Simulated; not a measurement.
# A low-energy model for BaRhO3 (cubic perovskite) (Pm-3m): bands, U and J

Aim: U, U′ and J for the Rh d shell of BaRhO3 (cubic perovskite) (Pm-3m).

Program: an electronic-structure code. Level of theory: non-magnetic LDA, then constrained RPA, plane waves, PAW. Results are calculated unless marked as measured.

The structure was built from a prototype and need not be the compound's stable phase.

## 1. Starting point

Symmetry: Pm-3m, No. 221, cubic system. Conventional cell: a = 3.943 Å, b = 3.943 Å, c = 3.943 Å, α = 90.00°, β = 90.00°, γ = 90.00°. Nearest to Ba lie 12 O at 2.79 Å. Nearest to Rh lie 6 O at 1.97 Å. O has 2 Rh at 1.97 Å and 4 Ba at 2.79 Å nearest. Farther neighbours and most contacts between anions are not listed.

Coordinates:

```cif
data_structure
_symmetry_space_group_name_H-M 'Pm-3m'
_symmetry_Int_Tables_number 221
_cell_length_a 3.9431
_cell_length_b 3.9431
_cell_length_c 3.9431
_cell_angle_alpha 90.000
_cell_angle_beta 90.000
_cell_angle_gamma 90.000
_cell_volume 61.31
loop_
_atom_site_label
_atom_site_type_symbol
_atom_site_symmetry_multiplicity
_atom_site_Wyckoff_symbol
_atom_site_fract_x
_atom_site_fract_y
_atom_site_fract_z
_atom_site_occupancy
Ba1 Ba 1 a 0.00000 0.00000 0.00000 1
Rh1 Rh 1 b 0.50000 0.50000 0.50000 1
O1 O 3 c 0.00000 0.50000 0.50000 1
```

The structure was relaxed with LDA. The structure type comes from a generator and need not be one that this composition takes. The structure was generated from a model, not taken from a measurement. The runs that relaxed it are not among those shown. The program's search for lower electronic states was switched off, so nothing shows that the state found is the lowest. Spin-orbit coupling is left out unless a step names it. The default PAW set here is soft_2. Its files were made with PBE.

## 2. LDA bands and orbital weights

This step: DFT, LDA, plane waves, PAW.

input.yaml reads:

```yaml
crystal:
  lattice:
    - [0.0, -3.94311123, 0.0]
    - [0.0, 0.0, 3.94311123]
    - [-3.94311123, 0.0, 0.0]
  atoms:
    - { symbol: Ba, position: [0.0, 0.0, 0.0] }
    - { symbol: Rh, position: [0.5, 0.5, 0.5] }
    - { symbol: O, position: [0.5, 0.5, 0.0] }
    - { symbol: O, position: [0.5, 0.0, 0.5] }
    - { symbol: O, position: [0.0, 0.5, 0.5] }
kpoints:
  mp_grid: { grid: [8, 8, 8] }
  band_path:
    path:
      - [[0.0, 0.0, 0.0], [0.0, 0.5, 0.0], [0.5, 0.5, 0.0], [0.0, 0.0, 0.0], [0.5, 0.5, 0.5], [0.0, 0.5, 0.0]]
      - [[0.5, 0.5, 0.5], [0.5, 0.5, 0.0]]
    npoints: 10
hamiltonian:
  xc: lda
scf:
  occupations: { method: gaussian, width: 0.08 }
  n_extra_bands: 19
  max_iter: 150
  lower_state_search: "off"
output:
  eigenvalues: true
  forces: true
  stress: true
  fatbands: true
  write_density: true
  write_potential: true
  elf: true
  volumetric_format: npy
```

Started as:

```console
dft run input.yaml --threads 4 --pin off --max-ram 9216MiB --backend cpu --events-out ev --progress --plain --runs-dir out
```

Numbers of over 12 decimals in the logs are rounded to 6 here.

Output:

```text
scf.n_extra_bands = 19 over 23 filled bands (N_el = 45.0): the run solves 42 bands
Engine: dft, aarch64-unknown-linux-gnu
Pseudopotentials: kind: paw
Pseudopotential: Ba, paw, valence charge 10, recommended cutoff 420 eV (normal), Ba.paw
Pseudopotential: Rh, paw, valence charge 17, recommended cutoff 420 eV (normal), Rh.paw
Pseudopotential: O, paw, valence charge 6, recommended cutoff 420 eV (normal), O.paw
Functional definition: SPW92
  exchange = slater_x
  correlation = pw_c
Crystal: 5 atoms, lattice volume = 61.308 Å³
Basis set: ecut = 420 eV, 1213 PW (Γ)
Bands: 42, of which v1, the nominal top of the filled ones, is band 23 counted from 1 (22 counted from 0)
Symmetry: 48 space group operations
Space group: Pm-3m (ITA 221), of the structure as read, at distance tolerance 3.9e-5 Å
k-points: 35 of 512
Non-local potential: Ba, projectors of the file, l = 0: 3, l = 1: 2, l = 2: 2, l = 3: 2
Non-local potential: Rh, projectors of the file, l = 0: 3, l = 1: 2, l = 2: 2, l = 3: 1
Non-local potential: O, projectors of the file, l = 0: 2, l = 1: 2, l = 2: 1
PAW form: soft (Blöchl's): semilocal exchange-correlation on the pseudo side does not see the compensation charge
PAW frozen core: Ba, regenerated for the run's functional, and the local potential with it (the file was generated under x = pbe(κ = 0.804, μ = 0.219515), c = pbe(β = 0.066725))
PAW frozen core: Rh, regenerated for the run's functional, and the local potential with it (the file was generated under x = pbe(κ = 0.804, μ = 0.219515), c = pbe(β = 0.066725))
PAW frozen core: O, regenerated for the run's functional, and the local potential with it (the file was generated under x = pbe(κ = 0.804, μ = 0.219515), c = pbe(β = 0.066725))
PAW one-centre angular grid: Ba, 194 points (default); XC on 64 Gauss nodes
PAW one-centre angular grid: Rh, 590 points (default); XC on 64 Gauss nodes
PAW one-centre angular grid: O, 110 points (default); XC on 64 Gauss nodes
Initial density: superposition of atomic densities (neutral atoms: chi_scale 0, normalization atom), corrected by the library's trained network
Initial wavefunctions: pseudopotential atomic-orbital guess
Functional: x = slater, c = lda
SCF iter   1: F=—  HF=-13724.906908 eV  |F-HF|=—  |Δ(HF+E_count)|=         —  Δρ=1.92e-2  dr2=2.03e-1  ethr=1.77e-3  ⟨swp⟩=6.9  Hψ=7535  notcnv=0  defer=243
preconditioner: auto → Kerker (q_TF=auto, 2.591 Å⁻¹)  [metal: Δε(μ)=0.019 eV  Ē_g=17.557 eV  σ=0.080 eV  W_gap=0.14  n_scr=18 (ndim 8)  ℏωp=28.8 eV  f_vac=0.000  D(μ)=6.66/eV (n_scr^D=80)]
SCF iter   2: F=—  HF=-13724.872276 eV  |F-HF|=—  |Δ(HF+E_count)|=   3.46e-2  Δρ=1.03e-2  dr2=6.36e-2  ethr=4.51e-4  ⟨swp⟩=1.9  Hψ=1927  notcnv=0  defer=425
SCF iter   3: F=—  HF=-13724.857732 eV  |F-HF|=—  |Δ(HF+E_count)|=   1.45e-2  Δρ=1.65e-3  dr2=6.87e-4  ethr=1.41e-4  ⟨swp⟩=2.0  Hψ=1837  notcnv=0  defer=425
SCF iter   4: F=—  HF=-13724.857549 eV  |F-HF|=—  |Δ(HF+E_count)|=   1.83e-4  Δρ=6.02e-4  dr2=2.24e-4  ethr=1.53e-6  ⟨swp⟩=2.0  Hψ=1724  notcnv=0  defer=425
SCF iter   5: F=—  HF=-13724.857491 eV  |F-HF|=—  |Δ(HF+E_count)|=   5.79e-5  Δρ=1.93e-4  dr2=3.49e-5  ethr=4.98e-7  ⟨swp⟩=2.1  Hψ=1532  notcnv=0  defer=425
SCF iter   6: F=—  HF=-13724.857483 eV  |F-HF|=—  |Δ(HF+E_count)|=   7.98e-6  Δρ=5.40e-5  dr2=2.51e-6  ethr=7.76e-8  ⟨swp⟩=2.1  Hψ=1576  notcnv=0  defer=425
SCF iter   7: F=-13724.857483 eV  HF=-13724.857483 eV  |F-HF|=5.43e-8  |Δ(HF+E_count)|=   7.37e-7  Δρ=9.99e-6  dr2=8.71e-8  ethr=2.22e-10  ⟨swp⟩=16.0  Hψ=11938  notcnv=0
SCF 1 converged in 7 iterations: F = -13724.857483 eV  dr2 = 8.71e-8
  greatest PAW one-centre occupation: 1.000 electrons in one spin orbital (limit 2), on the Rh atom at site 1 (counted from 0), in its partial waves of l = 0
NSCF: frozen V_eff on 62 k-points
SCF converged after 7 iterations
Free energy (F): -13724.857483 eV
Harris-Foulkes:  -13724.857483 eV  (|F-HF|=5.43e-8)
Internal energy: -13724.835052 eV  (E = F + TS)
E sigma→0 (E₀):  -13724.846267 eV
Entropy (-TS):   -0.022431 eV (-4.486 meV/atom)
Fermi energy:    13.062008 eV
--- Per-component energies (eV) ---
  E_band       = -162.060834
  E_kinetic    = 1266.775282
  E_local      = -3521.614018  (includes V_loc(G=0)·N_el)
  E_nonlocal   = 569.591008
  E_hartree    = 1319.683168
  E_xc         = -606.561508
  E_vxc        = -695.710377  (∫ρ·V_xc dr)
  E_paw        = -8961.398815  (= ΣΔE_a)
  E_vpaw       = -420.486139  (= ΣTr[D̂ρ^β])
  E_aug_tail   = 0.008384  (compensation charges beyond the density's cutoff)
  E_ewald      = -3792.514314
  E_core_change = 1.195762  (= ΣΔE_core)
  E_smearing   = -0.022431  (= −TS)
  E_closure    = -0.000000  (closes the sum)
  Σ components = -13724.857483   (vs F -13724.857483, Δ=0.00e0)
--- Forces (eV/Å), atoms counted from 1 ---
  atom   1  Ba    -0.00000000     0.00000000     0.00000000
  atom   2  Rh    -0.00000000    -0.00000000     0.00000000
  atom   3  O     -0.00000000     0.00000000     0.00000000
  atom   4  O     -0.00000000     0.00000000     0.00000000
  atom   5  O     -0.00000000     0.00000000     0.00000000
  max |Σ_I F_I| component: 9.72e-29 eV/Å
--- Stress (GPa, compression-positive) ---
        0.576449       0.000000       0.000000
        0.000000       0.576449       0.000000
        0.000000       0.000000       0.576449
  P = ⅓ Tr σ = 0.5764 GPa (5.764 kbar)
--- Band table (eV; the first three rows and the last of 35) ---
  k-point 0: bands = [... 19 lower, 10.4653, 11.4074, 11.4074, 11.4074, 12.3571, 12.3571, 17.0162, 17.0162, ... 15 higher]
  k-point 1: bands = [... 19 lower, 10.8456, 10.8547, 11.5793, 11.5793, 12.3591, 13.3085, 17.3084, 17.3282, ... 15 higher]
  k-point 2: bands = [... 19 lower, 10.8314, 10.8314, 12.2309, 12.2309, 12.3628, 14.5156, 18.0253, 18.1522, ... 15 higher]
  k-point 34: bands = [... 19 lower, 11.6684, 13.7698, 13.7698, 13.7698, 18.1664, 18.1664, 18.7598, 18.7598, ... 15 higher]
```

The job ended after 3.5 s (4 threads of Arm Neoverse V1, shared host; peak memory 0.42 GiB).

In the SCF lines HF is the Harris–Foulkes energy and dr2 the Hartree energy of the density residual, in eV; the loop may stop once dr2 is under the threshold and the program's other checks hold. Hψ counts applications of the Hamiltonian.

Numbers from this step:

| Quantity | Value |
| --- | --- |
| pressure | 0.5764 GPa |

The electronic bands at the labelled points (eV, zero at the Fermi level):

```csv
point,band 20,band 21,band 22,band 23,band 24,band 25,band 26,band 27
Γ,-2.60,-1.65,-1.65,-1.65,-0.70,-0.70,3.95,3.95
halfway,-2.23,-2.23,-0.83,-0.83,-0.70,1.45,4.96,5.09
X,-2.41,-2.41,-0.70,0.01,0.01,2.52,6.08,6.71
halfway,-2.02,-1.03,-0.09,-0.08,0.53,3.79,6.59,7.65
M,-1.44,-0.15,-0.15,0.10,0.79,5.10,6.92,7.31
halfway,-1.93,-0.96,-0.93,-0.78,0.38,2.69,5.62,6.16
Γ,-2.60,-1.65,-1.65,-1.65,-0.70,-0.70,3.95,3.95
halfway,-2.03,-0.71,-0.46,-0.46,2.67,2.67,6.37,6.37
R,-1.39,0.71,0.71,0.71,5.10,5.10,5.70,5.70
halfway,-2.00,-0.37,0.02,0.16,2.63,4.07,7.15,7.22
X,-2.41,-2.41,-0.70,0.01,0.01,2.52,6.08,6.71
jump to R,-1.39,0.71,0.71,0.71,5.10,5.10,5.70,5.70
halfway,-1.42,0.28,0.28,0.38,3.22,5.10,6.30,7.05
M,-1.44,-0.15,-0.15,0.10,0.79,5.10,6.92,7.31
```

Of the projections kept (Rh 4d, O 2p), the largest for each band there; the rest of the weight can lie on other orbitals:

```csv
point,band 20,band 21,band 22,band 23,band 24,band 25,band 26,band 27
Γ,O 2p 0.98,O 2p 0.95,O 2p 0.95,O 2p 0.95,Rh 4d 0.81,Rh 4d 0.81,Rh 4d 0.02,Rh 4d 0.02
X,O 2p 0.97,O 2p 0.97,Rh 4d 0.82,O 2p 0.56,O 2p 0.56,Rh 4d 0.51,O 2p 0.08,O 2p 0.07
M,O 2p 0.99,Rh 4d 0.49,Rh 4d 0.49,Rh 4d 0.57,Rh 4d 0.64,O 2p 0.54,O 2p 0.07,O 2p 0.07
Γ,O 2p 0.98,O 2p 0.95,O 2p 0.95,O 2p 0.95,Rh 4d 0.81,Rh 4d 0.81,Rh 4d 0.02,Rh 4d 0.02
R,O 2p 0.99,O 2p 0.50,O 2p 0.50,O 2p 0.50,O 2p 0.54,O 2p 0.54,-,-
X,O 2p 0.97,O 2p 0.97,Rh 4d 0.82,O 2p 0.56,O 2p 0.56,Rh 4d 0.51,O 2p 0.08,O 2p 0.07
```

ELF in the ac plane at fractional y = 0.500, with atoms of Rh and O within 0.2 Å of it. It is the smooth field of the valence electrons, not physical close to the nuclei.

Values, 14 rows by 14 columns, each cell a mean:
```
0.02 0.03 0.09 0.36 0.71 0.81 0.66 0.51 0.71 0.80 0.63 0.25 0.05 0.02
0.06 0.04 0.06 0.19 0.49 0.72 0.75 0.73 0.75 0.66 0.40 0.13 0.04 0.05
0.31 0.22 0.10 0.09 0.20 0.34 0.44 0.47 0.42 0.30 0.16 0.08 0.13 0.25
0.70 0.59 0.30 0.13 0.15 0.21 0.23 0.22 0.23 0.19 0.13 0.16 0.40 0.63
0.83 0.79 0.55 0.22 0.23 0.46 0.53 0.52 0.52 0.39 0.19 0.30 0.66 0.80
0.65 0.73 0.69 0.31 0.29 0.63 0.75 0.75 0.74 0.52 0.23 0.42 0.75 0.71
0.32 0.58 0.71 0.34 0.28 0.63 0.76 0.78 0.75 0.52 0.22 0.47 0.73 0.51
0.56 0.69 0.70 0.32 0.29 0.63 0.75 0.76 0.75 0.53 0.23 0.44 0.75 0.66
0.81 0.80 0.61 0.25 0.26 0.54 0.63 0.63 0.63 0.46 0.21 0.34 0.72 0.81
0.76 0.67 0.38 0.16 0.17 0.26 0.29 0.28 0.29 0.23 0.15 0.20 0.49 0.71
0.43 0.32 0.14 0.09 0.16 0.25 0.32 0.34 0.31 0.22 0.13 0.09 0.19 0.36
0.11 0.08 0.06 0.14 0.38 0.61 0.70 0.71 0.69 0.55 0.30 0.10 0.06 0.09
0.02 0.03 0.08 0.32 0.67 0.80 0.69 0.58 0.73 0.79 0.59 0.22 0.04 0.03
0.01 0.02 0.11 0.43 0.76 0.81 0.56 0.32 0.65 0.83 0.70 0.31 0.06 0.02
```
Columns run along a (3.9 Å), rows up along c (3.9 Å). Atoms in or near the plane, at fractional coordinates: Rh at (0.50, 0.50), O at (0.50, 0.00), O at (0.00, 0.50).

Electrostatic potential energy in the ac plane at fractional y = 0.500, with atoms of Rh and O within 0.2 Å of it. With pseudopotentials it is smooth inside the atoms' cores, unlike the true potential.

Ten even steps from '_' (-75 eV) to '@' (17 eV), each cell a mean:
```
@@@@@@@@@@##++==++%%@@@@@@@@
@@@@@@@@@@%%****##@@@@@@@@@@
@@@@@@@@@@@@%%%%%%@@@@@@@@@@
@@@@@@@@@@%%##**##%%@@@@@@@@
##%%@@@@%%++--::==**%%@@@@%%
==++%%%%**::____..==##%%##++
--==##%%++..______::**%%**==
==++##%%**::______--##%%**++
**##@@@@##==::..::++%%@@%%##
@@@@@@@@@@##**++**%%@@@@@@@@
@@@@@@@@@@@@%%%%%%@@@@@@@@@@
@@@@@@@@@@@@####%%@@@@@@@@@@
@@@@@@@@@@##++==++%%@@@@@@@@
@@@@@@@@@@**==--==##@@@@@@@@
```
Columns run along a (3.9 Å; values clipped at the 3rd and 97th percentile), rows up along c (3.9 Å). Atoms in or near the plane, at fractional coordinates: Rh at (0.50, 0.50), O at (0.50, 0.00), O at (0.00, 0.50).

[end of part 1 of 2]

[Paths, hosts, dates, memory and timing lines, banners, echoed tables and standing remarks are left out of the program output.]

[Logs are printed without paths, hosts, clocks, repeated set-up lines and the standing remarks that a program may print on its own settings, such as how far it seeks lower states.]

[Runs of the session that timed out or met a known fault of the program may be left out.]

[Hosts, paths, dates, database ids (printed as entryN), source tags and the programs' standing remarks are cut or masked in the printed files.]
